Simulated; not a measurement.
Records of electronic-structure calculations.

## Lattice dynamics of Al(111) slab, 5 layers

The cell holds 5 atoms: 5 Al. Its edges and angles: a = 2.766 Å, b = 2.766 Å, c = 42.460 Å, α = 90.0°, β = 90.0°, γ = 120.0°. Vacuum lies along c.

```xyz
5
Lattice="2.7659 0.0000 0.0000 -1.3830 2.3954 0.0000 0.0000 0.0000 42.4600" Properties=species:S:1:pos:R:3
Al    0.0000    0.0000    6.4704
Al    0.0000    1.5969    8.8220
Al    1.3830    0.7985   11.1650
Al    0.0000    0.0000   13.5080
Al    0.0000    1.5969   15.8596
```

```yaml
method: DFT LDA, scalar-relativistic, plane waves, PAW
program: unnamed code
settings_of_one_run: cutoff 420 eV, 12×12×1 k-mesh, 3×3×1 q-mesh, Methfessel-Paxton occupations, smearing width 0.15 eV
cost: 4 runs, 2 min in all on 8 threads of Intel Xeon Platinum 8488C (Sapphire Rapids), shared host (the runs of this entry)
notes: Values taken over the cell’s volume include its vacuum. The program’s warnings: symmetry narrowed by fft grid and vibrations at or below zero. With no gap, or one that is small against the smearing, the frequencies hang on the k mesh and the smearing, most of all near Kohn anomalies. In a sheet or slab the interpolated bending branch near Γ is rough, since the rotational sum rule isn’t imposed. The starting cell was built on a prototype and not taken from a measurement. The q mesh stands for a supercell only 8.3 Å across, so branches between the solved wavevectors are rough. These are harmonic frequencies at zero temperature: anharmonic shifts, linewidths and thermal expansion are left out.
space_group_after_relaxation_within_0p01_a: P-3m1
area_per_atom: 1.32 Å²
electronic_character: no gap on this mesh
highest_optical_mode_at_the_zone_centre_no_lo_to_term: 300 cm⁻¹
lowest_optical_zone_centre_mode: 43.3 cm⁻¹
lowest_mode_on_the_q_mesh_acoustic_modes_at_gamma_apart: 43.3 cm⁻¹
highest_frequency_on_the_path_or_at_a_solved_wavevector: 351 cm⁻¹
imaginary_modes_on_the_3x3x1_q_mesh: none
```

No mode is imaginary at the 3 irreducible wavevectors solved, but between them the interpolated path dips to 9.0i cm⁻¹, so stability is not settled. The optical modes at Γ span 43 to 300 cm⁻¹.

[Logs are printed without paths, hosts, clocks, repeated set-up lines and the standing remarks that a program may print on its own settings, such as how far it seeks lower states.]

[Hosts, paths, dates, database ids (printed as entryN), source tags and the programs' standing remarks are cut or masked in the printed files.]
